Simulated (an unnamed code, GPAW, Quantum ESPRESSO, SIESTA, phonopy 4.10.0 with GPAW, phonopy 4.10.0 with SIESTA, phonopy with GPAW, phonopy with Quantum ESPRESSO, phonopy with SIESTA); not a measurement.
# Ba3Hf (Pm-3m): zone-centre modes from displaced atoms, part 2 of 2

Aim: the zone-centre modes of Ba3Hf (Pm-3m) from the forces on displaced atoms, in more than one program.

Quantum ESPRESSO 7.5; DFT PBE, scalar-relativistic, plane waves, JTH PAW pseudopotentials (first level; the others are named where they enter).

So far, highest optical zone-centre mode (no LO-TO term) (cm⁻¹): step 5 (force constants by phonopy, Quantum ESPRESSO PBE (own cell)) 83.5.

The structure was built from a prototype and need not be the compound's stable phase.

## 8. From forces to phonons, GPAW PBE (own cell)

Level of this step: DFT PBE, scalar-relativistic, plane waves, GPAW PAW setups (phonopy 4.10.0 with GPAW).

File phonons.py:

```python
import numpy as np
import phonopy

ph = phonopy.load('phonopy_disp.yaml', produce_fc=False, is_nac=False)
f = np.load('forces.npy')
ph.forces = f - f.mean(axis=1, keepdims=True)
ph.produce_force_constants()
ph.symmetrize_force_constants()
ph.run_qpoints([[0, 0, 0]])
print('THz', np.round(ph.qpoints.frequencies[0], 3))
ph.set_irreps([0, 0, 0], degeneracy_tolerance=0.05)
ph.show_irreps()
```

Command:

```sh
> python phonons.py
```

What it wrote:

```text
THz [-0.    -0.     0.     1.63   1.63   1.63   1.886  1.886  1.886  2.491
  2.491  2.491]

-------------------------------
  Irreducible representations
-------------------------------
q-point: [0. 0. 0.]
Point group: m-3m
Point group at q-point: m-3m

Original rotation matrices:

     1         2         3         4         5         6
 --------  --------  --------  --------  --------  --------
  1  0  0  -1  0  0   0 -1  0   0  1  0  -1  0  0   1  0  0
  0  1  0   0 -1  0   1  0  0  -1  0  0   0 -1  0   0  1  0
  0  0  1   0  0 -1   0  0  1   0  0 -1   0  0  1   0  0 -1

     7         8         9        10        11        12
 --------  --------  --------  --------  --------  --------
  0  1  0   0 -1  0   1  0  0  -1  0  0   0 -1  0   0  1  0
 -1  0  0   1  0  0   0 -1  0   0  1  0  -1  0  0   1  0  0
  0  0  1   0  0 -1   0  0 -1   0  0  1   0  0 -1   0  0  1

    13        14        15        16        17        18
 --------  --------  --------  --------  --------  --------
 -1  0  0   1  0  0   0  1  0   0 -1  0   0  0  1   0  0 -1
  0  1  0   0 -1  0   1  0  0  -1  0  0   1  0  0  -1  0  0
  0  0 -1   0  0  1   0  0 -1   0  0  1   0  1  0   0 -1  0

    19        20        21        22        23        24
 --------  --------  --------  --------  --------  --------
  0  0  1   0  0 -1   0  0  1   0  0 -1   0  0  1   0  0 -1
  0 -1  0   0  1  0  -1  0  0   1  0  0   0  1  0   0 -1  0
  1  0  0  -1  0  0   0 -1  0   0  1  0  -1  0  0   1  0  0

    25        26        27        28        29        30
 --------  --------  --------  --------  --------  --------
  0  0 -1   0  0  1   0  0 -1   0  0  1   0  0 -1   0  0  1
  1  0  0  -1  0  0   0 -1  0   0  1  0  -1  0  0   1  0  0
  0 -1  0   0  1  0  -1  0  0   1  0  0   0  1  0   0 -1  0

    31        32        33        34        35        36
 --------  --------  --------  --------  --------  --------
  0  0 -1   0  0  1   0  1  0   0 -1  0   1  0  0  -1  0  0
[...]
37        38        39        40        41        42
 --------  --------  --------  --------  --------  --------
[...]
43        44        45        46        47        48
 --------  --------  --------  --------  --------  --------
[...]
Transformation matrix:

 1.000  0.000  0.000
 0.000  1.000  0.000
 0.000  0.000  1.000

Rotation matrices after transformation matrix:

     E         i        C4        S4       C4^2       sgh
 --------  --------  --------  --------  --------  --------
[...]
C4        S4       C4^2       sgh       C2        sgd
 --------  --------  --------  --------  --------  --------
[...]
C4^2       sgh       C2        sgd       C3        S6
 --------  --------  --------  --------  --------  --------
[...]
C2        sgd       C3        S6        C4        S4
 --------  --------  --------  --------  --------  --------
[...]
C3        S6        C2        sgd       C3        S6
 --------  --------  --------  --------  --------  --------
[...]
C4        S4        C3        S6        C4        S4
 --------  --------  --------  --------  --------  --------
[...]
0  1  0   0 -1  0   0  0  1   0  0 -1   0  0  1   0  0 -1
  1  0  0  -1  0  0   1  0  0  -1  0  0   0 -1  0   0  1  0

    C3        S6        C2        sgd       C3        S6
 --------  --------  --------  --------  --------  --------
  0 -1  0   0  1  0  -1  0  0   1  0  0   0 -1  0   0  1  0
  0  0  1   0  0 -1   0  0  1   0  0 -1   0  0 -1   0  0  1
 -1  0  0   1  0  0   0  1  0   0 -1  0   1  0  0  -1  0  0

    C2        sgd       C3        S6        C4        S4
 --------  --------  --------  --------  --------  --------
 -1  0  0   1  0  0   0  1  0   0 -1  0   1  0  0  -1  0  0
  0  0 -1   0  0  1   0  0 -1   0  0  1   0  0 -1   0  0  1
  0 -1  0   0  1  0  -1  0  0   1  0  0   0  1  0   0 -1  0

Character table:

  1 (  -0.000): T1u
    ( 3,   0.0) ( 3, 180.0) ( 1,   0.0) ( 1, 180.0) ( 1, 180.0) ( 1,   0.0)
    ( 1,   0.0) ( 1, 180.0) ( 1, 180.0) ( 1,   0.0) ( 1, 180.0) ( 1,   0.0)
    ( 1, 180.0) ( 1,   0.0) ( 1, 180.0) ( 1,   0.0) ( 0,   0.0) ( 0,   0.0)
    ( 1, 180.0) ( 1,   0.0) ( 0,   0.0) ( 0,   0.0) ( 1,   0.0) ( 1, 180.0)
    ( 0,   0.0) ( 0,   0.0) ( 1, 180.0) ( 1,   0.0) ( 0,   0.0) ( 0,   0.0)
    ( 1,   0.0) ( 1, 180.0) ( 0,   0.0) ( 0,   0.0) ( 1,   0.0) ( 1, 180.0)
    ( 0,   0.0) ( 0,   0.0) ( 1, 180.0) ( 1,   0.0) ( 0,   0.0) ( 0,   0.0)
    ( 1, 180.0) ( 1,   0.0) ( 0,   0.0) ( 0,   0.0) ( 1,   0.0) ( 1, 180.0)

  4 (   1.630): T2u
    ( 3,   0.0) ( 3, 180.0) ( 1, 180.0) ( 1,   0.0) ( 1, 180.0) ( 1,   0.0)
    ( 1, 180.0) ( 1,   0.0) ( 1, 180.0) ( 1,   0.0) ( 1,   0.0) ( 1, 180.0)
    ( 1, 180.0) ( 1,   0.0) ( 1,   0.0) ( 1, 180.0) ( 0,   0.0) ( 0,   0.0)
    ( 1,   0.0) ( 1, 180.0) ( 0,   0.0) ( 0,   0.0) ( 1, 180.0) ( 1,   0.0)
    ( 0,   0.0) ( 0,   0.0) ( 1,   0.0) ( 1, 180.0) ( 0,   0.0) ( 0,   0.0)
    ( 1, 180.0) ( 1,   0.0) ( 0,   0.0) ( 0,   0.0) ( 1, 180.0) ( 1,   0.0)
    ( 0,   0.0) ( 0,   0.0) ( 1,   0.0) ( 1, 180.0) ( 0,   0.0) ( 0,   0.0)
    ( 1,   0.0) ( 1, 180.0) ( 0,   0.0) ( 0,   0.0) ( 1, 180.0) ( 1,   0.0)

  7 (   1.886): T1u
[...]
10 (   2.491): T1u
    ( 3,   0.0) ( 3, 180.0) ( 1,   0.0) ( 1, 180.0) ( 1, 180.0) ( 1,   0.0)
    ( 1,   0.0) ( 1, 180.0) ( 1, 180.0) ( 1,   0.0) ( 1, 180.0) ( 1,   0.0)
    ( 1, 180.0) ( 1,   0.0) ( 1, 180.0) ( 1,   0.0) ( 0,   0.0) ( 0,   0.0)
    ( 1, 180.0) ( 1,   0.0) ( 0,   0.0) ( 0,   0.0) ( 1,   0.0) ( 1, 180.0)
    ( 0,   0.0) ( 0,   0.0) ( 1, 180.0) ( 1,   0.0) ( 0,   0.0) ( 0,   0.0)
    ( 1,   0.0) ( 1, 180.0) ( 0,   0.0) ( 0,   0.0) ( 1,   0.0) ( 1, 180.0)
    ( 0,   0.0) ( 0,   0.0) ( 1, 180.0) ( 1,   0.0) ( 0,   0.0) ( 0,   0.0)
    ( 1, 180.0) ( 1,   0.0) ( 0,   0.0) ( 0,   0.0) ( 1,   0.0) ( 1, 180.0)
```

Worked out from the results:

```yaml
highest_optical_zone_centre_mode_no_lo_to_term: 83.1 cm⁻¹
lowest_optical_zone_centre_mode: 54.38 cm⁻¹
```

No LO-TO term; unit eigenvectors of the mass-weighted matrix. Modes at Γ, with each element's share of the kinetic energy:

```csv
mode,frequency (cm⁻¹),symmetry,Hf %,Ba %
1,0.0,T1u,30,70
2,0.0,T1u,30,70
3,0.0,T1u,30,70
4,54.4,T2u,0,100
5,54.4,T2u,0,100
6,54.4,T2u,0,100
7,62.9,T1u,69,31
8,62.9,T1u,69,31
9,62.9,T1u,69,31
10,83.1,T1u,0,100
11,83.1,T1u,0,100
12,83.1,T1u,0,100
```

Displacements in mode 4 (54.4 cm⁻¹), the largest set to 1:
```
Hf1  0.00  0.00  0.00
Ba2  0.00  0.20  1.00
Ba3  0.39  0.00 -1.00
Ba4 -0.39 -0.20  0.00
```

Displacements in mode 12 (83.1 cm⁻¹), the largest set to 1:
```
Hf1  0.07  0.00  0.00
Ba2  1.00  0.01  0.01
Ba3 -0.55 -0.01  0.01
Ba4 -0.55  0.01 -0.01
```

The highest optical mode goes from 83.5 cm⁻¹ in the first level to 83.1 cm⁻¹, in a cell 0.1 % larger.

## 9. Side by side: Quantum ESPRESSO PBE JTH PAW 40 (own cell) and GPAW PBE 600 (own cell)

Modes are matched by rank at each shared wavevector, so modes of unlike symmetry can be paired where their order differs.

Worked out from the results:

```
root-mean-square difference : 0.33 cm⁻¹
largest difference          : 0.35 cm⁻¹
```

Mode numbers are those of the first run; the acoustic modes at Γ are left out. Frequencies side by side, by row:

| q (reciprocal lattice) | mode | Quantum ESPRESSO PBE JTH PAW 40 (own cell) (cm⁻¹) | GPAW PBE 600 (own cell) (cm⁻¹) |
| --- | --- | --- | --- |
| 0 0 0 | 4 | 54.05 | 54.38 |
| 0 0 0 | 5 | 54.05 | 54.38 |
| 0 0 0 | 6 | 54.05 | 54.38 |
| 0 0 0 | 7 | 62.59 | 62.91 |
| 0 0 0 | 8 | 62.59 | 62.91 |
| 0 0 0 | 9 | 62.59 | 62.91 |
| 0 0 0 | 10 | 83.45 | 83.1 |
| 0 0 0 | 11 | 83.45 | 83.1 |
| 0 0 0 | 12 | 83.45 | 83.1 |

The largest difference on the solved modes is 0.35 cm⁻¹, 0.42 % of the first level's highest frequency.

## 10. Forces on displaced atoms, SIESTA PBE SZP

Strictly confined atomic orbitals (SZP) keep the basis small; forces then carry an error of the basis and a ripple from the real-space grid.

This step: DFT PBE, numerical atomic orbitals (SZP), PseudoDojo norm-conserving pseudopotentials converted to PSML (SIESTA 5.4.2).

File forces.py:

```python
import os
import numpy as np
from ase.io import read, write
from ase.units import Rydberg
from ase.calculators.siesta import Siesta
from ase.calculators.siesta.parameters import Species
from glob import glob

def calculator(label):
    return Siesta(label='siesta', directory=label, command='mpirun -n 4 siesta < PREFIX.fdf > PREFIX.out', xc='PBE', basis_set='SZP',
                  energy_shift=0.002 * Rydberg, mesh_cutoff=800 * Rydberg, spin='non-polarized', pseudo_path=os.path.abspath('pseudo'), symlink_pseudos=True,
                  species=[Species(symbol=e, basis_set='SZP', pseudopotential=e + '.psml') for e in ['Hf', 'Ba']],
                  fdf_arguments={'kgrid.MonkhorstPack': ['8 0 0 0.0', '0 8 0 0.0', '0 0 8 0.0'], 'SCF.DM.Tolerance': 1e-6, 'MaxSCFIterations': 200, 'SCF.MustConverge': True,
                                 'ElectronicTemperature': '0.1 eV', 'SCF.Mixer.Weight': 0.2, 'SCF.Mixer.History': 8, 'Diag.ParallelOverK': True,
                                 'Grid.CellSampling': ['0.5 0.5 0.0', '0.5 0.0 0.5', '0.0 0.5 0.5']})

forces = []
for name in sorted(glob('POSCAR-*')):
    atoms = read(name, format='vasp')
    atoms.calc = calculator(name.replace('POSCAR', 'disp'))
    forces.append(atoms.get_forces())
    print(name, 'energy', round(atoms.get_potential_energy(), 6), 'eV  largest force', round(float(abs(forces[-1]).max()), 5), 'eV/A', flush=True)
np.save('forces.npy', np.array(forces))
```

File POSCAR:

```
Hf Ba
 1.0000000000000000
     5.6285437999999992    0.0000000000000000    0.0000000000000000
     0.0000000000000000    5.6285437999999992    0.0000000000000000
     0.0000000000000000    0.0000000000000000    5.6285437999999992
 Hf  Ba 
   1   3
Direct
  0.0000000000000000  0.0000000000000000  0.0000000000000000
  0.0000000000000000  0.5000000000000000  0.5000000000000000
  0.5000000000000000  0.0000000000000000  0.5000000000000000
  0.5000000000000000  0.5000000000000000  0.0000000000000000
```

File displace.py:

```python
import phonopy
from phonopy.interface.calculator import read_crystal_structure, write_supercells_with_displacements

cell, info = read_crystal_structure('POSCAR', interface_mode='vasp')
ph = phonopy.Phonopy(cell, supercell_matrix=[1, 1, 1], primitive_matrix='P')
ph.generate_displacements(distance=0.02)
write_supercells_with_displacements('vasp', ph.supercell, ph.supercells_with_displacements)
ph.save('phonopy_disp.yaml')
print(len(ph.supercells_with_displacements), 'displaced supercells of', len(ph.supercell), 'atoms')
```

Command:

```sh
> python displace.py
> python forces.py
```

What it wrote:

```text
POSCAR-001 energy -3816.457393 eV  largest force 0.08456 eV/A
POSCAR-002 energy -3816.457358 eV  largest force 0.07825 eV/A
```

Numbers from this step:

```
net force left over, by displaced cell : 0, 1.00e-5 eV/Å
```

The largest force components lie between 0.078 and 0.085 eV/Å.

## 11. Force constants by phonopy, SIESTA PBE SZP

phonons.py is that of step 8.

Command:

```sh
> python phonons.py
```

What it wrote:

```text
THz [-0.     0.     0.     1.756  1.756  1.756  2.632  2.632  2.632  4.203
  4.203  4.203]

-------------------------------
  Irreducible representations
-------------------------------
q-point: [0. 0. 0.]
Point group: m-3m
Point group at q-point: m-3m

Original rotation matrices:

     1         2         3         4         5         6
 --------  --------  --------  --------  --------  --------
  1  0  0  -1  0  0   0 -1  0   0  1  0  -1  0  0   1  0  0
  0  1  0   0 -1  0   1  0  0  -1  0  0   0 -1  0   0  1  0
  0  0  1   0  0 -1   0  0  1   0  0 -1   0  0  1   0  0 -1

     7         8         9        10        11        12
 --------  --------  --------  --------  --------  --------
[...]
13        14        15        16        17        18
 --------  --------  --------  --------  --------  --------
[...]
37        38        39        40        41        42
[...]
43        44        45        46        47        48
[...]
Transformation matrix:

 1.000  0.000  0.000
 0.000  1.000  0.000
 0.000  0.000  1.000
[...]
C4^2       sgh       C2        sgd       C3        S6
[...]
C2        sgd       C3        S6        C4        S4
[...]
C3        S6        C2        sgd       C3        S6
[...]
C4        S4        C3        S6        C4        S4
[...]
C3        S6        C2        sgd       C3        S6
 --------  --------  --------  --------  --------  --------
[...]
C2        sgd       C3        S6        C4        S4
 --------  --------  --------  --------  --------  --------
[...]
0  0 -1   0  0  1   0  0 -1   0  0  1   0  0 -1   0  0  1
  0 -1  0   0  1  0  -1  0  0   1  0  0   0  1  0   0 -1  0

Character table:

  1 (  -0.000): T1u
    ( 3,   0.0) ( 3, 180.0) ( 1,   0.0) ( 1, 180.0) ( 1, 180.0) ( 1,   0.0)
    ( 1,   0.0) ( 1, 180.0) ( 1, 180.0) ( 1,   0.0) ( 1, 180.0) ( 1,   0.0)
    ( 1, 180.0) ( 1,   0.0) ( 1, 180.0) ( 1,   0.0) ( 0,   0.0) ( 0,   0.0)
[...]
4 (   1.756): T2u
[...]
7 (   2.632): T1u
[...]
10 (   4.203): T1u
[...]
( 0,   0.0) ( 0,   0.0) ( 1, 180.0) ( 1,   0.0) ( 0,   0.0) ( 0,   0.0)
    ( 1, 180.0) ( 1,   0.0) ( 0,   0.0) ( 0,   0.0) ( 1,   0.0) ( 1, 180.0)
```

Numbers from this step:

```yaml
highest_optical_zone_centre_mode_no_lo_to_term: 140.2 cm⁻¹
lowest_optical_zone_centre_mode: 58.57 cm⁻¹
```

No LO-TO term; unit eigenvectors of the mass-weighted matrix. Modes at Γ, with each element's share of the kinetic energy:

| mode | frequency (cm⁻¹) | symmetry | Hf % | Ba % |
| --- | --- | --- | --- | --- |
| 1 | 0.0 | T1u | 30 | 70 |
| 2 | 0.0 | T1u | 30 | 70 |
| 3 | 0.0 | T1u | 30 | 70 |
| 4 | 58.6 | T2u | 0 | 100 |
| 5 | 58.6 | T2u | 0 | 100 |
| 6 | 58.6 | T2u | 0 | 100 |
| 7 | 87.8 | T1u | 61 | 39 |
| 8 | 87.8 | T1u | 61 | 39 |
| 9 | 87.8 | T1u | 61 | 39 |
| 10 | 140.2 | T1u | 9 | 91 |
| 11 | 140.2 | T1u | 9 | 91 |
| 12 | 140.2 | T1u | 9 | 91 |

Displacements in mode 5 (58.6 cm⁻¹), the largest set to 1:
```
Hf1  0.00  0.00  0.00
Ba2  0.00  0.24  1.00
Ba3  0.08  0.00 -1.00
Ba4 -0.08 -0.24  0.00
```

Displacements in mode 10 (140.2 cm⁻¹), the largest set to 1:
```
Hf1  0.40  0.00  0.00
Ba2  1.00  0.00  0.00
Ba3 -0.76  0.00  0.00
Ba4 -0.76  0.00  0.00
```

The highest optical mode goes from 83 cm⁻¹ in the first level to 140 cm⁻¹ in the same cell.

## 12. The two compared: Quantum ESPRESSO PBE JTH PAW 40 (own cell) and SIESTA PBE SZP

Numbers from this step:

```
root-mean-square difference : 35.95 cm⁻¹
largest difference          : 56.76 cm⁻¹
```

Optical modes, paired by symmetry label. Frequencies side by side, by row:

| q (reciprocal lattice) | mode | Quantum ESPRESSO PBE JTH PAW 40 (own cell) (cm⁻¹) | SIESTA PBE SZP (cm⁻¹) |
| --- | --- | --- | --- |
| 0 0 0 | 4 | 54.05 | 58.57 |
| 0 0 0 | 5 | 54.05 | 58.57 |
| 0 0 0 | 6 | 54.05 | 58.57 |
| 0 0 0 | 7 | 62.59 | 87.8 |
| 0 0 0 | 8 | 62.59 | 87.8 |
| 0 0 0 | 9 | 62.59 | 87.8 |
| 0 0 0 | 10 | 83.45 | 140.2 |
| 0 0 0 | 11 | 83.45 | 140.2 |
| 0 0 0 | 12 | 83.45 | 140.2 |

The largest difference on the solved modes is 56.8 cm⁻¹, 68 % of the first level's highest frequency, on a mode that goes from 83 to 140 cm⁻¹. With one functional a miss of this size is no scatter between programs: it points to the atomic-orbital basis or the pseudopotentials of the second run.

## 13. Displaced cells, GPAW PBE szp(dzp)

Atomic orbitals (szp(dzp)) on a grid make a smaller and less complete basis than plane waves.

This step: DFT PBE, scalar-relativistic, numerical atomic orbitals (szp(dzp)), GPAW PAW setups (GPAW 26.7.0).

File forces.py:

```python
import os
import numpy as np
from ase.io import read, write
from gpaw import GPAW, FermiDirac
from glob import glob
from ase.parallel import parprint, world

def calculator(label):
    return GPAW(mode='lcao', basis='szp(dzp)', h=0.14, xc='PBE', kpts={'size': (8, 8, 8), 'gamma': True},
                occupations=FermiDirac(0.1), convergence={'density': 1e-7}, maxiter=200, txt=label + '.txt')

forces = []
for name in sorted(glob('POSCAR-*')):
    atoms = read(name, format='vasp')
    atoms.calc = calculator(name.replace('POSCAR', 'disp'))
    forces.append(atoms.get_forces())
    parprint(name, 'energy', round(atoms.get_potential_energy(), 6), 'eV  largest force', round(float(abs(forces[-1]).max()), 5), 'eV/A', flush=True)
if world.rank == 0:
    np.save('forces.npy', np.array(forces))
```

POSCAR is that of step 10.

displace.py is that of step 10.

Command:

```sh
> python displace.py
> mpirun -n 4 gpaw python forces.py
```

What it wrote:

```text
POSCAR-001 energy -9.810216 eV  largest force 0.03449 eV/A
```

The run was cut off at its time limit.

The time allotted to this level ran out, so this level gives no phonons.

## 14. All levels side by side

Results are set side by side.

Optical modes at the zone centre, no LO-TO term. Levels:

| level | volume (Å³/atom) | highest (cm⁻¹) | median (cm⁻¹) | lowest optical (cm⁻¹) | imaginary modes |
| --- | --- | --- | --- | --- | --- |
| Quantum ESPRESSO PBE JTH PAW 40 (own cell) | 44.58 | 83.5 | 62.6 | 54 | 0 |
| GPAW PBE 600 (own cell) | 44.6 | 83.1 | 62.9 | 54.4 | 0 |
| SIESTA PBE SZP | 44.58 | 140.2 | 87.8 | 58.6 | 0 |

The highest mode spans 83.1 to 140.2 cm⁻¹ over the rows.

## 15. Outcome

```yaml
space_group_after_relaxation: Pm-3m
highest_and_lowest_optical_mode_quantum_espresso_pbe_jth_paw_40_own_cell: 84 and 54 cm⁻¹
highest_and_lowest_optical_mode_gpaw_pbe_600_own_cell: 83 and 54 cm⁻¹
highest_and_lowest_optical_mode_siesta_pbe_szp: 140 and 59 cm⁻¹
highest_optical_zone_centre_mode_no_lo_to_term_first_level: 83.5 cm⁻¹
```

What this shows: With Quantum ESPRESSO PBE the optical modes of Ba3Hf at the zone centre run from 54 to 83 cm⁻¹, so it is stable at Γ. In the first level's cell, SIESTA PBE SZP misses Quantum ESPRESSO PBE JTH PAW 40 by 43 % of its highest frequency (root mean square). Each in its own relaxed cell, GPAW PBE 600 misses Quantum ESPRESSO PBE JTH PAW 40 by 0.40 % of its highest frequency (root mean square). GPAW PBE 600 (own cell) and SIESTA PBE SZP stand 43 % apart by the same measure. Where modes are paired by rank, a crossing of modes can hide larger changes than these shares show. No phonons were obtained from GPAW PBE szp(dzp). No row of the table has an imaginary mode at the zone centre; other wavevectors were not solved. These are harmonic frequencies at zero temperature: anharmonic shifts and linewidths and thermal expansion are left out. Spin-orbit coupling is left out, which can matter for the heavy elements here. In a metal the frequencies hang on the k mesh and the smearing, most of all near Kohn anomalies. The structure is a hypothetical one, built on a prototype. The electrons are smeared by 0.1 eV in the forces, which acts like an electron temperature; in a metal or semimetal, modes can move by several per cent with it and with the k mesh.

[Host names and launcher messages were left out of these logs when they were recorded.]

[Logs are printed without paths, hosts, clocks, repeated set-up lines and the standing remarks that a program may print on its own settings, such as how far it seeks lower states.]

[Hosts, paths, dates, database ids (printed as entryN), source tags and the programs' standing remarks are cut or masked in the printed files.]
